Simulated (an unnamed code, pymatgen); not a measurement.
**What does CdSi₂GeRu look like in a diffractometer?**

```cif
data_sample
_cell_length_a 3.80416
_cell_length_b 3.80416
_cell_length_c 11.37392
_cell_angle_alpha 90.0000
_cell_angle_beta 90.0000
_cell_angle_gamma 90.0000
_space_group_name_H-M_alt 'I4mm'
_space_group_IT_number 107
loop_
_space_group_symop_operation_xyz
  'x,y,z'
  '-y,x,z'
  '-x,-y,z'
  'y,-x,z'
  '-x,y,z'
  'y,x,z'
  'x,-y,z'
  '-y,-x,z'
  'x+1/2,y+1/2,z+1/2'
  '-y+1/2,x+1/2,z+1/2'
  '-x+1/2,-y+1/2,z+1/2'
  'y+1/2,-x+1/2,z+1/2'
  '-x+1/2,y+1/2,z+1/2'
  'y+1/2,x+1/2,z+1/2'
  'x+1/2,-y+1/2,z+1/2'
  '-y+1/2,-x+1/2,z+1/2'
loop_
_atom_site_label
_atom_site_type_symbol
_atom_site_fract_x
_atom_site_fract_y
_atom_site_fract_z
_atom_site_occupancy
  Cd1 Cd 0.000000 0.000000 0.04060 1
  Ru1 Ru 0.500000 0.500000 0.12536 1
  Ge1 Ge 0.000000 0.000000 0.40166 1
  Si1 Si 0.000000 0.500000 0.25149 1
```

A made-up structure: cell and coordinates come from a PBEsol relaxation of a made-up starting structure.

Predict the lines for X-rays of λ = 0.7293 Å, 2° to 35° (lines of intensity 0.1 or more), with no thermal factor.

```
2θ (°)   d (Å)      I  hkl
 7.353  5.6870   45.7  002
11.602  3.6077    3.1  101
14.736  2.8435    3.6  004
15.582  2.6899   74.0  110
15.609  2.6854  100.0  103
17.249  2.4316   83.2  112
21.510  1.9541   30.5  114
21.529  1.9524   75.0  105
22.105  1.9021   62.6  200
22.181  1.8957    3.9  006
23.325  1.8039   10.6  202
25.033  1.6826    0.9  211
26.671  1.5810    2.8  204
27.175  1.5522   41.7  213
27.222  1.5495    1.6  116
28.250  1.4943    8.7  107
29.723  1.4217    5.1  008
31.049  1.3624   49.5  215
31.462  1.3450   21.5  220
31.517  1.3427    5.4  206
32.353  1.3089    3.8  222
33.638  1.2602    0.2  301
33.728  1.2570    8.4  118
34.906  1.2158    1.2  224
```

The strongest lines are 103 at 15.61°, 112 at 17.25° and 105 at 21.53°. These are simulated lines (pymatgen; kinematic powder X-ray diffraction, neutral independent atoms without anomalous dispersion, Lorentz-polarisation factor of an unpolarised beam without monochromator).

Intensity goes as |F|² × multiplicity × Lorentz-polarisation factor, with F = Σ f exp(−B s²) × Σ exp 2πi(hx + ky + lz) over the elements, s = sin θ/λ (f in electrons):

| hkl | s (Å⁻¹) | Cd: f·T × phase sum | Ru: f·T × phase sum | Ge: f·T × phase sum | Si: f·T × phase sum | abs F | m | LP | I |
| --- | --- | --- | --- | --- | --- | --- | --- | --- | --- |
| 103 | 0.186 | 39.78 × (1.44+1.39i) | 35.73 × (1.42-1.40i) | 26.10 × (0.56+1.92i) | 9.96 × (0.00) | 134.6 | 8 | 105.5 | 100.0 |
| 211 | 0.297 | 33.35 × (1.94+0.50i) | 30.30 × (-1.41-1.42i) | 22.18 × (-1.63+1.16i) | 8.23 × (0.00) | 14.4 | 16 | 39.7 | 0.9 |
| 110 | 0.186 | 39.80 × (2.00) | 35.75 × (2.00) | 26.11 × (2.00) | 9.96 × (-4.00) | 163.5 | 4 | 105.9 | 74.0 |

For 103, |F| is 55 % of what all atoms in phase would give; for 211 it is 7 %.

Q: Which lines appear with Cu Kα (mean) X-rays, λ = 1.54184 Å between 5° and 85°, and how strong are they (lines of intensity 0.5 or more; isotropic B of 0.43 Å² (Cd), 0.39 Å² (Ru), 0.42 Å² (Ge) and 0.69 Å² (Si))?

```tsv
2θ (°)	d (Å)	I	hkl
15.582	5.6870	50.3	002
24.677	3.6077	3.3	101
31.462	2.8435	3.7	004
33.308	2.6899	74.4	110
33.366	2.6854	100.0	103
36.968	2.4316	80.6	112
46.471	1.9541	27.3	114
46.515	1.9524	67.8	105
47.820	1.9021	55.7	200
47.993	1.8957	3.4	006
50.602	1.8039	9.4	202
54.540	1.6826	0.7	211
58.369	1.5810	2.4	204
59.560	1.5522	33.9	213
59.672	1.5495	1.3	116
62.118	1.4943	7.0	107
65.672	1.4217	4.0	008
68.923	1.3624	38.1	215
69.945	1.3450	16.3	220
70.081	1.3427	4.0	206
72.172	1.3089	2.9	222
75.659	1.2570	6.3	118
78.702	1.2158	0.9	224
79.709	1.2030	10.2	310
79.742	1.2026	6.8	303
80.001	1.1993	7.7	109
81.843	1.1769	13.3	312
82.004	1.1750	5.9	217
```

The strongest lines are 103 at 33.37°, 112 at 36.97° and 110 at 33.31°. These are simulated lines (pymatgen; kinematic powder X-ray diffraction, neutral independent atoms without anomalous dispersion, Lorentz-polarisation factor of an unpolarised beam without monochromator).

What the underlying runs cost (CdSi2GeRu), all on 4 threads of Arm Neoverse V1, shared host:

| program | run | level | atoms | k-mesh | cutoff | runs | wall time |
| --- | --- | --- | --- | --- | --- | --- | --- |
| pymatgen | X-ray powder pattern | – | – | – | – | 2 | 1.2 s each |
| unnamed code | cell relaxation | PBEsol | 5 | 9×9×9 | 420 eV | 1 | 66 s |

[Logs are printed without paths, hosts, clocks, repeated set-up lines and the standing remarks that a program may print on its own settings, such as how far it seeks lower states.]

[A formula made up here can match a known compound.]
